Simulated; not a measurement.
**TlS4Br (built on the sites of a database entry of TlClO4): phonons and vibrational spectra**

How does TlS4Br (built on the sites of a database entry of TlClO4) vibrate, and is this structure a minimum?

Main program and level: unnamed code; DFT PBEsol, scalar-relativistic, plane waves, PAW.

The structure was built from a prototype and need not be the compound's stable phase.

### Step 1. The starting structure

The structure is cubic, space group F-43m (No. 216). Conventional cell: a = 8.886 Å, b = 8.886 Å, c = 8.886 Å, α = 90.00°, β = 90.00°, γ = 90.00°. Tl has 12 S at 3.68 Å nearest. Nearest to Br lie 4 S at 1.95 Å. S has 1 Br at 1.95 Å nearest. Farther neighbours and most contacts between anions are not listed.

### Step 2. Rough relaxation

A rough relaxation comes first, because large forces or stress need no tight tolerances yet.

Contents of input.yaml:

```yaml
crystal:
  lattice:
    - [0.0, 4.44308, 4.44308]
    - [4.44308, 0.0, 4.44308]
    - [4.44308, 4.44308, 0.0]
  atoms:
    - { symbol: Tl, position: [0.5, 0.5, 0.5] }
    - { symbol: Br, position: [0.0, 0.0, 0.0] }
    - { symbol: S, position: [0.127, 0.127, 0.127] }
    - { symbol: S, position: [0.619, 0.127, 0.127] }
    - { symbol: S, position: [0.127, 0.127, 0.619] }
    - { symbol: S, position: [0.127, 0.619, 0.127] }
kpoints:
  mp_grid: { grid: [4, 4, 4] }
hamiltonian:
  xc: pbesol
scf:
  occupations: { method: gaussian, width: 0.1 }
output:
  forces: true
  stress: true
  eigenvalues: true
relax:
  adjacent_minimum: "off"
  f_tol: 0.05
  max_steps: 80
  cell: { stress_tol: 0.5 }
```

Command:

```
> dft run input.yaml --threads 8 --pin off --max-ram 14336MiB --backend cpu --events-out ev --progress --plain --runs-dir out
```

Numbers of over 12 decimals in the logs are rounded to 6 here.

Output:

```text
The last accepted step is kept in <dir> (removed where the run ends without a failure and the disk answers)
Engine: dft, x86_64-unknown-linux-gnu
Pseudopotentials: kind: paw
Pseudopotential: Tl, paw, valence charge 13, recommended cutoff 420 eV (normal), Tl.paw
Pseudopotential: Br, paw, valence charge 7, recommended cutoff 420 eV (normal), Br.paw
[...]
- [0, 4.682478, 4.682478]
    - [4.682478, 0, 4.682478]
    - [4.682478, 4.682478, 0]
  atoms:
    - { symbol: Tl, position: [0.5, 0.5, 0.5] }
    - { symbol: Br, position: [1.789482955868536e-18, 6.50721074861283e-19, -2.277523762014501e-18] }
    - { symbol: S, position: [0.155700, 0.155700, 0.155700] }
    - { symbol: S, position: [0.532900, 0.155700, 0.155700] }
    - { symbol: S, position: [0.155700, 0.155700, 0.532900] }
    - { symbol: S, position: [0.155700, 0.532900, 0.155700] }
[key lines of the parts left out:]
SCF converged after 4 iterations
Free energy (F): -17567.377314 eV
Fermi energy:    3.175505 eV
P = ⅓ Tr σ = 0.0446 GPa (0.446 kbar)
```

Wall time 4.3 s (8 threads of Intel Xeon Platinum 8488C (Sapphire Rapids), shared host); peak memory 0.64 GiB.

The steps of the relaxation:

| step | energy less that of the first step (eV) | largest force component (eV/Å) | pressure (GPa) | volume (Å³) |
| --- | --- | --- | --- | --- |
| 1 | 0.0000 | 2.8902 | 12.64 | 175.42 |
| 2 | -2.4094 | 0.9820 | 2.96 | 187.68 |
| 3 | -2.9573 | 0.6582 | 2.70 | 183.90 |
| 4 | -3.4402 | 0.4912 | 2.99 | 189.92 |
| 5 | -3.5723 | 0.2873 | -0.47 | 205.56 |
| 6 | -3.6154 | 0.0659 | -0.08 | 205.16 |
| 7 | -3.6175 | 0.0095 | 0.03 | 205.33 |
| 8* | -3.6201 | 0.0093 | 0.04 | 205.33 |

Relaxation steps marked * repeat the geometry before them on a plane-wave basis chosen anew for their cell, so energy and pressure can jump there.

The run keeps the 24 symmetry operations that it works with, so distortions that break them were not tested.

| conventional cell, symmetrised | before | after | change |
| --- | --- | --- | --- |
| a (Å) | 8.886 | 9.365 | +5.4 % |
| b (Å) | 8.886 | 9.365 | +5.4 % |
| c (Å) | 8.886 | 9.365 | +5.4 % |
| volume (Å³/atom) | 29.24 | 34.22 | +17.1 % |

The atoms that moved most (Å, as changes of fractional coordinates times the final cell):

| atom | dx | dy | dz | length |
| --- | --- | --- | --- | --- |
| S4 | 0.269 | -0.269 | -0.269 | 0.466 |
| S5 | -0.269 | -0.269 | 0.269 | 0.466 |
| S6 | -0.269 | 0.269 | -0.269 | 0.466 |
| S3 | 0.269 | 0.269 | 0.269 | 0.466 |

Final coordinates:

```cif
data_structure
_symmetry_space_group_name_H-M 'P 1'
_symmetry_Int_Tables_number 1
_cell_length_a 6.6220
_cell_length_b 6.6220
_cell_length_c 6.6220
_cell_angle_alpha 60.000
_cell_angle_beta 60.000
_cell_angle_gamma 60.000
_cell_volume 205.33
loop_
_atom_site_label
_atom_site_type_symbol
_atom_site_fract_x
_atom_site_fract_y
_atom_site_fract_z
_atom_site_occupancy
Tl1 Tl 0.50000 0.50000 0.50000 1
Br2 Br 0.00000 0.00000 0.00000 1
S3 S 0.15570 0.15570 0.15570 1
S4 S 0.53290 0.15570 0.15570 1
S5 S 0.15570 0.15570 0.53290 1
S6 S 0.15570 0.53290 0.15570 1
```

Numbers from this step:

* pressure: 0.04457 GPa
* volume per atom: 34.22 Å³
* gap on the k-mesh: 0 eV

In this step the volume went from 29.24 to 34.22 Å³/atom.

### Step 3. Bringing the structure to rest

Harmonic phonons are second derivatives at a point where the forces vanish, and they are wanted at zero stress, so atoms and cell are relaxed first.

Contents of input.yaml:

```yaml
crystal:
  lattice:
    - [0.0, 4.6824779684, 4.6824779684]
    - [4.6824779684, 0.0, 4.6824779684]
    - [4.6824779684, 4.6824779684, 0.0]
  atoms:
    - { symbol: Tl, position: [0.5, 0.5, 0.5] }
    - { symbol: Br, position: [0.0, 0.0, 0.0] }
    - { symbol: S, position: [0.1557001558, 0.1557001558, 0.1557001558] }
    - { symbol: S, position: [0.5328995327, 0.1557001558, 0.1557001558] }
    - { symbol: S, position: [0.1557001558, 0.1557001558, 0.5328995327] }
    - { symbol: S, position: [0.1557001558, 0.5328995327, 0.1557001558] }
kpoints:
  mp_grid: { grid: [8, 8, 8] }
hamiltonian:
  xc: pbesol
scf:
  occupations: { method: gaussian, width: 0.1 }
output:
  forces: true
  stress: true
  eigenvalues: true
relax:
  adjacent_minimum: "off"
  f_tol: 0.005
  max_steps: 80
  cell: { stress_tol: 0.05 }
```

Output:

```text
[...]
Crystal: 6 atoms, lattice volume = 205.332 Å³
Basis set: ecut = 420 eV, 4015 PW (Γ), exchange–correlation on 90×90×90 points (8 copies of the dense FFT grid, shifted against one another)
Bands: 28, of which v1, the nominal top of the filled ones, is band 22 counted from 1 (21 counted from 0)
Symmetry: 24 space group operations
[...]
k-points: 29 of 512 (time reversal used)
[...]
cell:  # Å, volume = 204.8756 Å³
    - [0, 4.679004, 4.679004]
    - [4.679004, 0, 4.679004]
    - [4.679004, 4.679004, 0]
  atoms:
    - { symbol: Tl, position: [0.500000, 0.500000, 0.500000] }
    - { symbol: Br, position: [0, 0, 0] }
    - { symbol: S, position: [0.155272, 0.155272, 0.155272] }
    - { symbol: S, position: [0.534183, 0.155272, 0.155272] }
    - { symbol: S, position: [0.155272, 0.155272, 0.534183] }
    - { symbol: S, position: [0.155272, 0.534183, 0.155272] }
[key lines of the parts left out:]
SCF converged after 5 iterations
Free energy (F): -17567.381738 eV
Fermi energy:    3.198752 eV
P = ⅓ Tr σ = -0.0001 GPa (-0.001 kbar)
```

Run time: 5.7 s. Hardware: 8 threads; peak memory 0.78 GiB; 40 s of CPU time.

Step by step:

| step | energy less that of the first step (eV) | largest force component (eV/Å) | pressure (GPa) | volume (Å³) |
| --- | --- | --- | --- | --- |
| 1 | 0.0000 | 0.0438 | 0.04 | 205.33 |
| 2 | -0.0007 | 0.0257 | 0.01 | 205.20 |
| 3 | -0.0010 | 0.0001 | 0.00 | 204.88 |
| 4* | -0.0010 | 0.0001 | 0.00 | 204.88 |

Relaxation steps marked * repeat the geometry before them on a plane-wave basis chosen anew for their cell, so energy and pressure can jump there.

Forces are held to the 24 operations that the run works with; a distortion that breaks them can't arise in this run.

| conventional cell, symmetrised | before | after | change |
| --- | --- | --- | --- |
| a (Å) | 9.365 | 9.358 | -0.1 % |
| b (Å) | 9.365 | 9.358 | -0.1 % |
| c (Å) | 9.365 | 9.358 | -0.1 % |
| volume (Å³/atom) | 34.22 | 34.15 | -0.2 % |

The relaxed structure:

```cif
data_structure
_symmetry_space_group_name_H-M 'P 1'
_symmetry_Int_Tables_number 1
_cell_length_a 6.6171
_cell_length_b 6.6171
_cell_length_c 6.6171
_cell_angle_alpha 60.000
_cell_angle_beta 60.000
_cell_angle_gamma 60.000
_cell_volume 204.88
loop_
_atom_site_label
_atom_site_type_symbol
_atom_site_fract_x
_atom_site_fract_y
_atom_site_fract_z
_atom_site_occupancy
Tl1 Tl 0.50000 0.50000 0.50000 1
Br2 Br 0.00000 0.00000 0.00000 1
S3 S 0.15527 0.15527 0.15527 1
S4 S 0.53418 0.15527 0.15527 1
S5 S 0.15527 0.15527 0.53418 1
S6 S 0.15527 0.53418 0.15527 1
```

Numbers from this step:

- pressure: -6.10e-5 GPa
- volume per atom: 34.15 Å³

In this step the volume went from 34.22 to 34.15 Å³/atom.

### Step 4. Relaxing to small forces for the phonons

Phonons need a cell at rest on their own settings, so the relaxation is repeated with tight tolerances on forces and stress on the k mesh and occupations of the first response run.

Contents of input.yaml:

```yaml
crystal:
  lattice:
    - [0.0, 4.6790039896, 4.6790039896]
    - [4.6790039896, 0.0, 4.6790039896]
    - [4.6790039896, 4.6790039896, 0.0]
  atoms:
    - { symbol: Tl, position: [0.5, 0.5, 0.5] }
    - { symbol: Br, position: [0.0, 0.0, 0.0] }
    - { symbol: S, position: [0.1552722156, 0.1552722156, 0.1552722156] }
    - { symbol: S, position: [0.5341833531, 0.1552722156, 0.1552722156] }
    - { symbol: S, position: [0.1552722156, 0.1552722156, 0.5341833531] }
    - { symbol: S, position: [0.1552722156, 0.5341833531, 0.1552722156] }
kpoints:
  mp_grid: { grid: [8, 8, 8] }
hamiltonian:
  xc: pbesol
scf:
  occupations: { method: methfessel_paxton, width: 0.2 }
output:
  forces: true
  stress: true
  eigenvalues: true
relax:
  adjacent_minimum: "off"
  f_tol: 0.001
  max_steps: 60
  cell: { stress_tol: 0.01 }
```

Output:

```text
[...]
Crystal: 6 atoms, lattice volume = 204.876 Å³
Basis set: ecut = 420 eV, 4015 PW (Γ), exchange–correlation on 90×90×90 points (8 copies of the dense FFT grid, shifted against one another)
Bands: 28, of which v1, the nominal top of the filled ones, is band 22 counted from 1 (21 counted from 0)
Symmetry: 24 space group operations
[...]
k-points: 29 of 512 (time reversal used)
[...]
cell:  # Å, volume = 204.8278 Å³
    - [0, 4.678640, 4.678640]
    - [4.678640, 0, 4.678640]
    - [4.678640, 4.678640, 0]
  atoms:
    - { symbol: Tl, position: [0.5, 0.5, 0.5] }
[...]
- { symbol: S, position: [0.155270, 0.155270, 0.155270] }
    - { symbol: S, position: [0.534191, 0.155270, 0.155270] }
    - { symbol: S, position: [0.155270, 0.155270, 0.534191] }
    - { symbol: S, position: [0.155270, 0.534191, 0.155270] }
[key lines of the parts left out:]
SCF converged after 6 iterations
Free energy (F): -17567.361377 eV
Fermi energy:    3.190244 eV
P = ⅓ Tr σ = -0.0049 GPa (-0.049 kbar)
```

Run time: 4.4 s. Hardware: 8 threads; peak memory 0.78 GiB.

Little changed from the start: no atom moved by 0.005 Å and no cell edge by 0.1 %.

Numbers from this step:

| Property | Result |
| --- | --- |
| pressure | -0.004901 GPa |
| volume per atom | 34.14 Å³ |

The largest force component left is 0.0094 meV/Å and the pressure is -0.005 GPa, within the tolerances set. The cell now holds 34.14 Å³/atom.

### Step 5. Zone-centre response

The zone centre comes first: it holds the modes that light can see, as far as symmetry allows. No field response is asked, since the mesh shows no gap.

Contents of input.yaml:

```yaml
crystal:
  lattice:
    - [0.0, 4.6786404278, 4.6786404278]
    - [4.6786404278, 0.0, 4.6786404278]
    - [4.6786404278, 4.6786404278, 0.0]
  atoms:
    - { symbol: Tl, position: [0.5, 0.5, 0.5] }
    - { symbol: Br, position: [0.0, 0.0, 0.0] }
    - { symbol: S, position: [0.1552696917, 0.1552696917, 0.1552696917] }
    - { symbol: S, position: [0.5341909248, 0.1552696917, 0.1552696917] }
    - { symbol: S, position: [0.1552696917, 0.1552696917, 0.5341909248] }
    - { symbol: S, position: [0.1552696917, 0.5341909248, 0.1552696917] }
kpoints:
  mp_grid: { grid: [8, 8, 8] }
hamiltonian:
  xc: pbesol
scf:
  occupations: { method: methfessel_paxton, width: 0.2 }
output:
  eigenvalues: true
phonons:
  method: dfpt
```

Output:

```text
[...]
Crystal: 6 atoms, lattice volume = 204.828 Å³
Basis set: ecut = 420 eV, 4015 PW (Γ), exchange–correlation on 90×90×90 points (8 copies of the dense FFT grid, shifted against one another)
Bands: 28, of which v1, the nominal top of the filled ones, is band 22 counted from 1 (21 counted from 0)
Symmetry: 24 space group operations
k-points: 150 of 512 (irreducible under 2 space group operations, time reversal used)
[...]
SCF iter   1: F=—  HF=-17567.354405 eV  |F-HF|=—  |Δ(HF+E_count)|=         —  Δρ=3.03e-3  dr2=2.02e-2  ethr=1.77e-3  ⟨swp⟩=7.1  Hψ=19014  notcnv=0
[...]
SCF iter  10: F=-17567.361377 eV  HF=-17567.361377 eV  |F-HF|=3.64e-12  |Δ(HF+E_count)|=  1.56e-10  S|Δr|=    0.00e0  Δρ=4.50e-8  dr2=4.80e-12  ethr=1.00e-12  ⟨swp⟩=5.5  Hψ=24647  notcnv=0
SCF 1 converged in 10 iterations: F = -17567.361377 eV  dr2 = 4.80e-12
[...]
DFPT response loops at Γ: preconditioner auto → none (partly filled bands, converged f_vac=0.182); β = 0.50; Broyden in place of MSR1
SCF converged after 10 iterations
[...]
Free energy (F): -17567.361377 eV
[...]
Internal energy: -17567.342038 eV  (E = F + TS)
E sigma→0 (E₀):  -17567.356542 eV
Entropy (-TS):   -0.019338 eV (-3.223 meV/atom)
Fermi energy:    3.190244 eV
[...]
--- Band table (eV; the first three rows and the last of 150) ---
  k-point 0: bands = [... 18 lower, 1.2104, 1.2104, 3.4012, 3.4012, 3.4012, 4.1034, 4.1034, 4.1034, ... 2 higher]
  k-point 1: bands = [... 18 lower, 1.1330, 1.2123, 3.2676, 3.2676, 3.4028, 4.1527, 4.2490, 4.2490, ... 2 higher]
  k-point 2: bands = [... 18 lower, 0.9113, 1.1326, 3.1094, 3.1094, 3.4066, 4.2907, 4.4429, 4.4429, ... 2 higher]
  k-point 149: bands = [... 18 lower, 0.4809, 0.7441, 3.0376, 3.0376, 3.4121, 4.5547, 4.5777, 4.5777, ... 2 higher]
--- Phonons (Γ-DFPT): 3 representative perturbations + reference, on 150 of 512 k-points (Σ response iterations 9) ---
  k mesh reduced under 2 symmetry operations, with k and −k counted as one. Each operation leaves every solved perturbation unchanged. A smaller set is not used because it would not reduce the number of displacements times k-points to solve
  ASR residual: 8.738e-5 → 0.000e0 eV/Å²; symmetrization residual: 2.260e-5 eV/Å²
  ASR residual per site (eV/Å²): 3.44e-5 8.74e-5 3.72e-5 3.72e-5 3.72e-5 3.72e-5
  Γ frequencies (cm⁻¹): -306.39 -306.39 -306.39 -233.36 -233.36 -93.41 -93.41 -93.41 -44.66 -44.66 -44.66 0.00 0.00 0.00 117.51 117.51 117.51 320.13
  non-analytic LO–TO correction: not included (Born effective charges unavailable; polar crystals: no LO–TO splitting at Γ)
```

Elapsed: 36 s, on 8 threads; peak memory 3.1 GiB; 4.4 min of CPU time.

Numbers from this step:

```yaml
sum_rule_residual_before_enforcement: 8.74e-5 eV/Å²
point_group: -43m
highest_optical_mode_at_the_zone_centre_no_lo_to_term: 320.1 cm⁻¹
lowest_optical_zone_centre_mode: -306.4 cm⁻¹
```

Patterns of degenerate modes are one choice out of their space. Modes at Γ, with each element's share of the kinetic energy (negative means imaginary):

| mode | frequency (cm⁻¹) | symmetry | Tl % | Br % | S % |
| --- | --- | --- | --- | --- | --- |
| 1 | -306.4 | T2 | 0 | 2 | 98 |
| 2 | -306.4 | T2 | 0 | 2 | 98 |
| 3 | -306.4 | T2 | 0 | 2 | 98 |
| 4 | -233.4 | E | 0 | 0 | 100 |
| 5 | -233.4 | E | 0 | 0 | 100 |
| 6 | -93.4 | T1 | 0 | 0 | 100 |
| 7 | -93.4 | T1 | 0 | 0 | 100 |
| 8 | -93.4 | T1 | 0 | 0 | 100 |
| 9 | -44.7 | T2 | 49 | 11 | 40 |
| 10 | -44.7 | T2 | 49 | 11 | 40 |
| 11 | -44.7 | T2 | 49 | 11 | 40 |
| 12 | 0.0 | acoustic | 50 | 19 | 31 |
| 13 | 0.0 | acoustic | 50 | 19 | 31 |
| 14 | 0.0 | acoustic | 50 | 19 | 31 |
| 15 | 117.5 | T2 | 1 | 68 | 31 |
| 16 | 117.5 | T2 | 1 | 68 | 31 |
| 17 | 117.5 | T2 | 1 | 68 | 31 |
| 18 | 320.1 | A1 | 0 | 0 | 100 |

Displacements in mode 3 (-306.4 cm⁻¹), the largest set to 1:
```
Tl1 -0.05  0.00  0.00
Br2  0.25  0.00  0.00
S3  -0.07 -1.00 -1.00
S4  -0.07  1.00  1.00
S5  -0.07 -1.00  1.00
S6  -0.07  1.00 -1.00
```

Displacements in mode 8 (-93.4 cm⁻¹), the largest set to 1:
```
Tl1  0.00  0.00  0.00
Br2  0.00  0.00  0.00
S3   0.36 -1.00  0.64
S4  -0.36  0.06 -0.41
S5  -0.59 -0.06 -0.64
S6   0.59  1.00  0.41
```

Before it was imposed, the acoustic sum rule was missed by 8.7e-5 eV/Å². Small misses are needed for a sound result but don't prove that mesh and cutoff are converged. The lowest optical mode is imaginary, 306.4i cm⁻¹, so the energy falls along it.

(Part 1 of 2 ends here.)

[Logs are printed without paths, hosts, clocks, repeated set-up lines and the standing remarks that a program may print on its own settings, such as how far it seeks lower states.]

[Hosts, paths, dates, database ids (printed as entryN), source tags and the programs' standing remarks are cut or masked in the printed files.]
